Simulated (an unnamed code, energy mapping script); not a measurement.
## Spin model of CuF2 monolayer from collinear orders

Aim: the exchange couplings of CuF2 monolayer from the energies of a few collinear orders, and the ordering temperature that they give.

Method: r²SCAN with U = 3.9 eV on Cu d, ortho-atomic projectors; plane waves, U on orthogonalised atomic orbitals unless named otherwise, collinear spin, no spin–orbit coupling, in the unnamed code.

## Step 1: The structure

The cell holds 3 atoms: 1 Cu and 2 F. Its edges and angles: a = 3.733 Å, b = 3.733 Å, c = 15.000 Å, α = 90.0°, β = 90.0°, γ = 90.0°. It derives from CuF2. one layer cut from the bulk crystal, unrelaxed, 15 A of vacuum. Vacuum lies along c.

The cell comes from a database of computed structures, and need not be the one that the compound takes in experiment.

A Hubbard U penalises fractional filling of the shell. It raises the cost of virtual hops to the neighbours, so couplings that rest on such hops usually weaken.

## Step 2: A first run with parallel moments

One run in the crystal's own cell, under PBEsol with U = 6.6 eV on Cu d, ortho-atomic projectors, shows which elements keep a moment. Transition or f elements with 0.3 μB or more enter the spin model; moments induced on other atoms do not.

File input.yaml:

```yaml
crystal:
  lattice:
    - [3.732798, 0.0, 0.0]
    - [0.0, 3.732798, 0.0]
    - [0.0, 0.0, 15.0]
  atoms:
    - { symbol: Cu, position: [0.0, 0.0, 0.5], spin: 1.0 }
    - { symbol: F, position: [0.5, 0.0, 0.5] }
    - { symbol: F, position: [0.0, 0.5, 0.5] }
magnetization:
  spin_polarized: true
kpoints:
  mp_grid: { grid: [7, 7, 1] }
hamiltonian:
  xc: pbesol
  hubbard:
    sites: [{ species: Cu, l: d, u_eff: 6.6 }]
    projectors: ortho-atomic
scf:
  occupations: { method: fermi_dirac, width: 0.05 }
output:
  eigenvalues: true
```

Started as:

```
$ dft run input.yaml --threads 4 --pin off --max-ram 8192MiB --backend cpu --events-out ev --progress --plain --runs-dir out
```

Numbers of over 12 decimals in the logs are rounded to 6 here.

What it wrote:

```text
Engine: dft, aarch64-unknown-linux-gnu
Pseudopotentials: kind: paw
Pseudopotential: Cu, paw, valence charge 19, recommended cutoff 420 eV (normal), Cu.paw
Pseudopotential: F, paw, valence charge 7, recommended cutoff 420 eV (normal), F.paw
Functional definition: PBEsol
  exchange = pbesol_x
  correlation = pbesol_c
Crystal: 3 atoms, lattice volume = 209.007 Å³
Basis set: ecut = 420 eV, 4051 PW (Γ)
Bands: 21, of which v1, the nominal top of the filled ones, is band 17 counted from 1 (16 counted from 0)
Symmetry: 16 space group operations
Space group: P4/mmm (ITA 123), of the structure as read, at distance tolerance 5.9e-5 Å
Magnetic group: BNS 123.339 (UNI 999), of the structure as read, at distance tolerance 5.9e-5 Å
k-points: 10 of 49
Non-local potential: Cu, projectors of the file, l = 0: 3, l = 1: 2, l = 2: 3, l = 3: 1
Non-local potential: F, projectors of the file, l = 0: 2, l = 1: 2, l = 2: 1
PAW form: soft (Blöchl's): semilocal exchange-correlation on the pseudo side does not see the compensation charge
PAW frozen core: Cu, regenerated for the run's functional, and the local potential with it (the file was generated under x = pbe(κ = 0.804, μ = 0.219515), c = pbe(β = 0.066725))
PAW frozen core: F, regenerated for the run's functional, and the local potential with it (the file was generated under x = pbe(κ = 0.804, μ = 0.219515), c = pbe(β = 0.066725))
PAW one-centre angular grid: Cu, 590 points (default); XC on 64 Gauss nodes
PAW one-centre angular grid: F, 110 points (default); XC on 64 Gauss nodes
Initial density: superposition of atomic densities (neutral atoms: chi_scale 0, normalization atom)
Starting moments: Σ|m| = 1 μB on 1 of 3 sites
Initial wavefunctions: pseudopotential atomic-orbital guess
Functional: x = pbesol(κ = 0.804, μ = 0.123457), c = pbesol(β = 0.046)
SCF iter   1: F=—  HF=-8188.532908 eV  |F-HF|=—  |Δ(HF+E_count)|=         —  Δρ=4.62e-2 (↑4.62e-2 ↓3.25e-2)  dr2=9.82e0  dr2_m=3.26e-1  M=0.650 μB ∫|m|=0.695 μB  β_m=0.30  ethr=3.10e-3  ⟨swp⟩=5.8  Hψ=2035  notcnv=0
preconditioner: auto → none  [metal: Δε(μ)=0.076 eV  Ē_g=14.076 eV  σ=0.050 eV  W_gap=0.35  n_scr=28 (ndim 8)  ℏωp=12.8 eV  f_vac=0.769  D(μ)=1.27/eV (n_scr^D=4)  sad-step TF]
SCF iter   2: F=—  HF=-8186.999778 eV  |F-HF|=—  |Δ(HF+E_count)|=    1.53e0  Δρ=1.71e-2 (↑1.71e-2 ↓1.55e-2)  dr2=1.51e0  dr2_m=1.70e-1  M=0.708 μB ∫|m|=0.730 μB  β_m=0.30  ethr=3.10e-3  ⟨swp⟩=2.8  Hψ=1033  notcnv=0  defer=1
SCF iter   3: F=—  HF=-8186.720951 eV  |F-HF|=—  |Δ(HF+E_count)|=   2.79e-1  Δρ=1.11e-2 (↑8.89e-3 ↓1.11e-2)  dr2=3.66e-1  dr2_m=7.36e-2  M=0.784 μB ∫|m|=0.804 μB  β_m=0.30  ethr=3.10e-3  ⟨swp⟩=2.2  Hψ=862  notcnv=0  defer=2
[...]
iter 20 did not close the SCF: its close was put off for a magnetic moment that had not settled (scf_convergence_deferred on its scf_iter line)
SCF iter  20: F=-8186.948207 eV  HF=-8186.948207 eV  |F-HF|=1.77e-8  |Δ(HF+E_count)|=   1.81e-7  Δρ=7.62e-6 (↑7.62e-6 ↓4.26e-6)  dr2=2.85e-8  dr2_m=6.09e-8  M=1.000 μB ∫|m|=1.041 μB  β_m=0.82  ethr=3.03e-10  ⟨swp⟩=5.5  Hψ=1535  notcnv=0
SCF iter  21: F=-8186.948207 eV  HF=-8186.948207 eV  |F-HF|=9.71e-8  |Δ(HF+E_count)|=   4.82e-8  Δρ=5.56e-6 (↑3.34e-6 ↓5.56e-6)  dr2=9.01e-8  dr2_m=2.75e-9  M=1.000 μB ∫|m|=1.041 μB  ethr=8.65e-11  ⟨swp⟩=1.0  Hψ=1246  notcnv=0
SCF 1 converged in 21 iterations: F = -8186.948207 eV  dr2 = 9.01e-8
[...]
Symmetry: 8 space group operations
k-points: 13 of 49
[...]
Starting moments: Σ|m| = 1 μB on 1 of 3 sites; this step starts from the density that it was given
[...]
spin=Collinear: Resta preconditioning applied to the charge; magnetization (m = ρ↑ − ρ↓) channel mixes plain (no charge-response kernel on spin).
an SCF along what the orbitals of the run's state read of its open shells (or to have them read: on a GPU, or by another smearing), with 8 of the crystal's symmetry operations given up (13 k-points in place of 10), reached no lower state that the run goes on to. This is no proof of a minimum
SCF converged after 21 iterations
Magnetization: 1.0000 μB (17.0000 up, 16.0000 down)
Absolute magnetization: 1.0247 μB (∫|ρ↑−ρ↓|, with the PAW one-centre terms)
Spin contamination: 0.0006 ħ² per cell (⟨S²⟩ above its minimum at these occupations)
Per-site moments (μB) at R_I (Å): [(0.797706, 0.769890), (0.083493, 0.769890), (0.083493, 0.769890)]
Free energy (F): -8186.948207 eV
Harris-Foulkes:  -8186.948207 eV  (|F-HF|=9.71e-8)
Internal energy: -8186.948206 eV  (E = F + TS)
E sigma→0 (E₀):  -8186.948207 eV
Entropy (-TS):   -0.000001 eV (-0.000 meV/atom)
Fermi energy:    -4.383892 eV
--- Per-component energies (eV) ---
  E_band       = -967.912053
  E_kinetic    = 704.619580
  E_local      = -20876.132022  (includes V_loc(G=0)·N_el)
  E_nonlocal   = 536.560347
  E_hartree    = 9789.333904
  E_xc         = -242.564454
  E_vxc        = -313.190047  (∫ρ·V_xc dr)
  E_hubbard    = 0.780083  (on-site DFT+U / exact-exchange correction)
  E_vhub       = -28.668428  (the Hubbard potential's part of the band-sum identity)
  E_paw        = -2008.233020  (= ΣΔE_a)
  E_vpaw       = -569.744504  (= ΣTr[D̂ρ^β])
  E_aug_tail   = 0.004147  (compensation charges beyond the density's cutoff)
  E_ewald      = 3908.392141
  E_core_change = 0.291087  (= ΣΔE_core)
  E_smearing   = -0.000001  (= −TS)
  E_closure    = 0.000000  (closes the sum)
  Σ components = -8186.948207   (vs F -8186.948207, Δ=0.00e0)
--- Band table (eV; the first three rows and the last of 20) ---
  k-point 0 ↑: bands = [... 13 lower, -7.9127, -6.7725, -6.5441, -6.5441, -0.4895, 1.4492, 2.0257, 3.5221]
  k-point 1 ↑: bands = [... 13 lower, -7.7589, -6.7278, -6.6338, -6.4984, -0.1246, 1.6153, 2.2552, 3.6897]
  k-point 2 ↑: bands = [... 13 lower, -7.4952, -6.8454, -6.5909, -6.3934, 0.8203, 2.0902, 2.9338, 4.1598]
  k-point 9 ↓: bands = [... 13 lower, -6.2708, -6.2173, -5.7624, -1.3383, 3.1386, 3.9070, 5.6539, 5.8955]
Occupation matrices written to <dir>
```

Run time: 3.2 s. Hardware: 4 threads of Arm Neoverse V2, shared host; peak memory 0.55 GiB.

Spin moment in the sphere by atom:

| atom | spin moment in the sphere (μB) |
| --- | --- |
| Cu1 | 0.798 |
| F2 | 0.083 |
| F3 | 0.083 |

The run ends ferromagnetic; Cu carries the moments.

## Step 3: Seed run in the crystal's own cell

A corrected shell can settle in several orbital fillings. One parallel run, with an occupation width a fifth wider than the orders use, therefore is to supply the occupation matrices. All orders start from them.

input.yaml, the sections that differ from step 2:

```yaml
hamiltonian:
  xc: r2scan
  hubbard:
    sites: [{ species: Cu, l: d, u_eff: 3.9 }]
    projectors: ortho-atomic
scf:
  occupations: { method: fermi_dirac, width: 0.036 }
# crystal, magnetization, kpoints, output: as in step 2
```

What it wrote:

```text
[...]
Crystal: 3 atoms, lattice volume = 209.007 Å³
Basis set: ecut = 500 eV, 5343 PW (Γ), exchange–correlation on 120×120×480 points (64 copies of the dense FFT grid, shifted against one another)
Bands: 21, of which v1, the nominal top of the filled ones, is band 17 counted from 1 (16 counted from 0)
Symmetry: 16 space group operations
[...]
k-points: 10 of 49
[...]
Starting moments: Σ|m| = 1 μB on 1 of 3 sites
[...]
SCF iter   1: F=—  HF=-8250.989525 eV  |F-HF|=—  |Δ(HF+E_count)|=         —  Δρ=4.14e-2 (↑4.14e-2 ↓3.78e-2)  dr2=1.05e1  dr2_τ=1.09e-1  dr2_m=1.94e-1  M=0.801 μB ∫|m|=0.865 μB  β_m=0.30  ethr=3.10e-3  ⟨swp⟩=5.9  Hψ=2028  notcnv=0
[...]
SCF iter  23: F=-8249.230980 eV  HF=-8249.230980 eV  |F-HF|=2.97e-8  |Δ(HF+E_count)|=   1.55e-7  Δρ=1.89e-6 (↑1.89e-6 ↓1.83e-6)  dr2=1.16e-8  dr2_τ=1.87e-10  dr2_m=6.80e-11  M=1.000 μB ∫|m|=1.061 μB  ethr=1.31e-10  ⟨swp⟩=4.7  Hψ=1240  notcnv=0
SCF 1 converged in 23 iterations: F = -8249.230980 eV  dr2 = 1.16e-8
[...]
Symmetry: 8 space group operations
k-points: 13 of 49
[...]
this state was not tested for a lower state beside it, because the mixer in use, unlike msr1, does not test its closes by its own steps (another_mixer; see scf.mixing.algorithm and scf.lower_state_search)
SCF converged after 23 iterations
Magnetization: 1.0000 μB (17.0000 up, 16.0000 down)
Absolute magnetization: 1.0445 μB (∫|ρ↑−ρ↓|, with the PAW one-centre terms)
[...]
Per-site moments (μB) at R_I (Å): [(0.825916, 0.769890), (0.078751, 0.769890), (0.078751, 0.769890)]
Free energy (F): -8249.230980 eV
[...]
Internal energy: -8249.230980 eV  (E = F + TS)
E sigma→0 (E₀):  -8249.230980 eV
Fermi energy:    -4.114553 eV
[...]
--- Band table (eV; the first three rows and the last of 20) ---
  k-point 0 ↑: bands = [... 13 lower, -8.3073, -7.2069, -6.9648, -6.9648, -0.0755, 1.7039, 2.1461, 3.6830]
  k-point 1 ↑: bands = [... 13 lower, -8.0894, -7.1134, -7.0212, -6.8786, 0.2752, 1.8767, 2.3752, 3.8550]
  k-point 2 ↑: bands = [... 13 lower, -7.8510, -7.1213, -6.8535, -6.6940, 1.1954, 2.3734, 3.0544, 4.3435]
  k-point 9 ↓: bands = [... 13 lower, -6.3183, -6.2752, -6.1830, -0.8029, 3.5277, 4.3557, 5.9422, 6.1495]
Occupation matrices written to <dir>
```

Wall time 11 s (4 threads); peak memory 0.95 GiB.

Read from the output:

* final state: ferromagnetic
* electrons in the corrected shells: 9.118 e
* largest moment: 0.826 μB

## Step 4: Parallel start in cell A (6 atoms)

Each cell gets its own parallel run on the same mesh, so that most of the mesh error cancels in the differences.

File input.yaml:

```yaml
crystal:
  lattice:
    - [3.732798, 0.0, 0.0]
    - [0.0, 7.465596, 0.0]
    - [0.0, 0.0, 15.0]
  atoms:
    - { symbol: Cu, position: [0.0, 0.0, 0.5], spin: 1.0 }
    - { symbol: Cu, position: [0.0, 0.5, 0.5], spin: 1.0 }
    - { symbol: F, position: [0.5, 0.0, 0.5] }
    - { symbol: F, position: [0.5, 0.5, 0.5] }
    - { symbol: F, position: [0.0, 0.25, 0.5] }
    - { symbol: F, position: [0.0, 0.75, 0.5] }
magnetization:
  spin_polarized: true
kpoints:
  mp_grid: { grid: [7, 4, 1] }
hamiltonian:
  xc: r2scan
  hubbard:
    sites:
      - { species: Cu, l: d, u_eff: 3.9 }
      - { site: 0, l: d, u_eff: 3.9, starting_ns: [{ spin: up, occupation_matrix: cu1_major }, { spin: down, occupation_matrix: cu1_minor }] }
      - { site: 1, l: d, u_eff: 3.9, starting_ns: [{ spin: up, occupation_matrix: cu1_major }, { spin: down, occupation_matrix: cu1_minor }] }
    projectors: ortho-atomic
    occupation_matrices:
      cu1_major:
        matrix:
          - [0.983, 0.0, 0.0, 0.0, 0.0]
          - [0.0, 0.994, 0.0, 0.0, 0.0]
          - [0.0, 0.0, 0.994, 0.0, 0.0]
          - [0.0, 0.0, 0.0, 0.99, 0.0]
          - [0.0, 0.0, 0.0, 0.0, 0.993]
      cu1_minor:
        matrix:
          - [0.98, 0.0, 0.0, 0.0, 0.0]
          - [0.0, 0.995, 0.0, 0.0, 0.0]
          - [0.0, 0.0, 0.995, 0.0, 0.0]
          - [0.0, 0.0, 0.0, 0.201, 0.0]
          - [0.0, 0.0, 0.0, 0.0, 0.993]
scf:
  occupations: { method: fermi_dirac, width: 0.03 }
output:
  eigenvalues: true
  write_density: true
  write_potential: true
  elf: true
  volumetric_format: npy
```

What it wrote:

```text
[...]
Crystal: 6 atoms, lattice volume = 418.013 Å³
Basis set: ecut = 500 eV, 10673 PW (Γ), exchange–correlation on 120×240×480 points (64 copies of the dense FFT grid, shifted against one another)
Bands: 41, of which v1, the nominal top of the filled ones, is band 33 counted from 1 (32 counted from 0)
Symmetry: 16 space group operations
[...]
k-points: 12 of 28
[...]
Starting moments: Σ|m| = 2 μB on 2 of 6 sites
[...]
SCF iter   1: F=—  HF=-16504.385400 eV  |F-HF|=—  |Δ(HF+E_count)|=         —  Δρ=4.61e-2 (↑3.82e-2 ↓4.61e-2)  dr2=2.35e1  dr2_τ=2.37e-1  dr2_m=5.46e-1  M=2.000 μB ∫|m|=2.142 μB  β_m=1.00  ethr=3.10e-3  ⟨swp⟩=6.6  Hψ=3964  notcnv=0
[...]
SCF iter   7: F=—  HF=-16498.433879 eV  |F-HF|=—  |Δ(HF+E_count)|=   2.53e-2  Δρ=1.26e-3 (↑1.26e-3 ↓9.71e-4)  dr2=2.15e-4  dr2_τ=1.10e-4  dr2_m=4.74e-3  M=2.000 μB ∫|m|=2.118 μB  β_m=1.20  ethr=3.38e-6  ⟨swp⟩=2.3  Hψ=1860  notcnv=0  defer=55
[...]
spin-set hold released at iteration 7 (site moments contracting): the magnetisation degrees of freedom join the quasi-Newton model from the next iteration; the mixer history was flushed
SCF iter   8: F=—  HF=-16498.449340 eV  |F-HF|=—  |Δ(HF+E_count)|=   1.55e-2  Δρ=2.00e-4 (↑1.13e-4 ↓2.00e-4)  dr2=7.81e-5  dr2_τ=8.09e-6  dr2_m=5.09e-5  M=2.000 μB ∫|m|=2.122 μB  β_m=1.20  ethr=3.25e-7  ⟨swp⟩=2.9  Hψ=1977  notcnv=0  defer=55  κ⁻¹=1.0e0(r=1)
[...]
SCF iter  16: F=-16498.461971 eV  HF=-16498.461971 eV  |F-HF|=1.64e-9  |Δ(HF+E_count)|=   3.42e-7  Δρ=1.67e-7 (↑1.34e-7 ↓1.67e-7)  dr2=1.82e-10  dr2_τ=4.36e-12  dr2_m=1.91e-11  M=2.000 μB ∫|m|=2.122 μB  ethr=1.05e-11  ⟨swp⟩=5.6  Hψ=3327  notcnv=0
SCF 1 converged in 16 iterations: F = -16498.461971 eV  dr2 = 1.82e-10
[...]
WARN: The output density's exchange-correlation potential varies sharply where the density is thin. Do not read a vacuum level from v_tot or v_xc, or from such a field of the output density. On a cell that repeats whose density bears no net charge and no dipole along the vacuum's axis use v_es (v_loc + v_h of the components); under efield.dipole_correction with no amplitude use v_es + v_field, which holds any externa [...]
[...]
SCF converged after 16 iterations
Magnetization: 2.0000 μB (34.0000 up, 32.0000 down)
Absolute magnetization: 2.0891 μB (∫|ρ↑−ρ↓|, with the PAW one-centre terms)
[...]
Per-site moments (μB) at R_I (Å): [(0.825916, 0.769890), (0.825916, 0.769890), (0.078747, 0.769890), (0.078747, 0.769890), (0.078749, 0.769890), (0.078749, 0.769890)]
Free energy (F): -16498.461971 eV
[...]
Internal energy: -16498.461971 eV  (E = F + TS)
E sigma→0 (E₀):  -16498.461971 eV
Fermi energy:    -4.088846 eV
[...]
--- Specified on-site occupations, and those of the state reported ---
  electrons in the specified blocks: 18.2360 specified, 18.2362 found
  site 0 (l=d) ↑: largest change of an orbital's occupation 0.0002; electrons 4.9540 specified, 4.9537 found; spectral distance 0.0003
[...]
site 1 (l=d) ↓: largest change of an orbital's occupation 0.0002; electrons 4.1640 specified, 4.1644 found; spectral distance 0.0003
[...]
--- Band table (eV; the first three rows and the last of 24) ---
  k-point 0 ↑: bands = [... 29 lower, -7.1321, -6.9648, -6.9648, -6.5850, -6.5335, -0.0756, 1.7037, 2.1427, ... 4 higher]
  k-point 1 ↑: bands = [... 29 lower, -7.1356, -7.0092, -6.8975, -6.6877, -6.5931, 0.1951, 1.8363, 1.9223, ... 4 higher]
  k-point 2 ↑: bands = [... 29 lower, -7.1001, -6.9268, -6.9268, -6.7415, -6.7415, 0.9270, 0.9270, 2.2222, ... 4 higher]
  k-point 11 ↓: bands = [... 29 lower, -6.3851, -6.2906, -6.2906, -1.5135, -1.5135, 3.1758, 3.1758, 3.2931, ... 4 higher]
Occupation matrices written to <dir>
```

The job ended after 31 s (4 threads; peak memory 2.1 GiB; 2 min of CPU time).

Spin moment in the sphere by atom:

| atom | spin moment in the sphere (μB) |
| --- | --- |
| Cu1 | 0.826 |
| Cu2 | 0.826 |
| F3 | 0.079 |
| F4 | 0.079 |
| F5 | 0.079 |
| F6 | 0.079 |

The run ends ferromagnetic.

Spin density in the cb plane at fractional x = 0.000, with atoms of Cu and F within 0.2 Å of it.

Ten even steps from '0' (0.0 e/Å³) to '9' (2.6 e/Å³), each cell a mean:
```
000000000000000000003610000000000000000000
000000000000000000001100000000000000000000
000000000000000000000000000000000000000000
000000000000000000000000000000000000000000
000000000000000000000000000000000000000000
000000000000000000000000000000000000000000
000000000000000000000000000000000000000000
000000000000000000000000000000000000000000
000000000000000000002300000000000000000000
000000000000000000004910000000000000000000
000000000000000000003610000000000000000000
000000000000000000001100000000000000000000
000000000000000000000000000000000000000000
000000000000000000000000000000000000000000
000000000000000000000000000000000000000000
000000000000000000000000000000000000000000
000000000000000000000000000000000000000000
000000000000000000000000000000000000000000
000000000000000000002300000000000000000000
000000000000000000004910000000000000000000
```
Columns run along c (15.0 Å), rows up along b (7.5 Å). Atoms in or near the plane, at fractional coordinates: Cu at (0.50, 0.00), Cu at (0.50, 0.50), F at (0.50, 0.25), F at (0.50, 0.75).

ELF in the cb plane at fractional x = 0.000, with atoms of Cu and F within 0.2 Å of it. It is the smooth field of the valence electrons, not physical close to the nuclei.

Ten even steps from '0' (0.00) to '9' (0.83), each cell a mean:
```
000000000000000001126742110000000000000000
000000000000000000111111000000000000000000
000000000000000000124432000000000000000000
000000000000000001489886300000000000000000
000000000000000002698698410000000000000000
000000000000000002698798410000000000000000
000000000000000000257764100000000000000000
000000000000000000011111000000000000000000
000000000000000001123421100000000000000000
000000000000000001237952110000000000000000
000000000000000001126742110000000000000000
000000000000000000111111000000000000000000
000000000000000000124432000000000000000000
000000000000000001489886300000000000000000
000000000000000002698698410000000000000000
000000000000000002698798410000000000000000
000000000000000000257764100000000000000000
000000000000000000011111000000000000000000
000000000000000001123421100000000000000000
000000000000000001237952110000000000000000
```
Columns run along c (15.0 Å), rows up along b (7.5 Å). Atoms in or near the plane, at fractional coordinates: Cu at (0.50, 0.00), Cu at (0.50, 0.50), F at (0.50, 0.25), F at (0.50, 0.75).

[end of part 1 of 3]

[Logs and program files are shortened in this print: banners, set-up blocks, solver, clock and traceback lines can be left out without a mark of their own.]

[Logs are printed without paths, hosts, clocks, repeated set-up lines and the standing remarks that a program may print on its own settings, such as how far it seeks lower states.]

[Hosts, paths, dates, database ids (printed as entryN), source tags and the programs' standing remarks are cut or masked in the printed files.]

[Where a cell is said to come from a database of computed structures, the database is the Materials Project.]
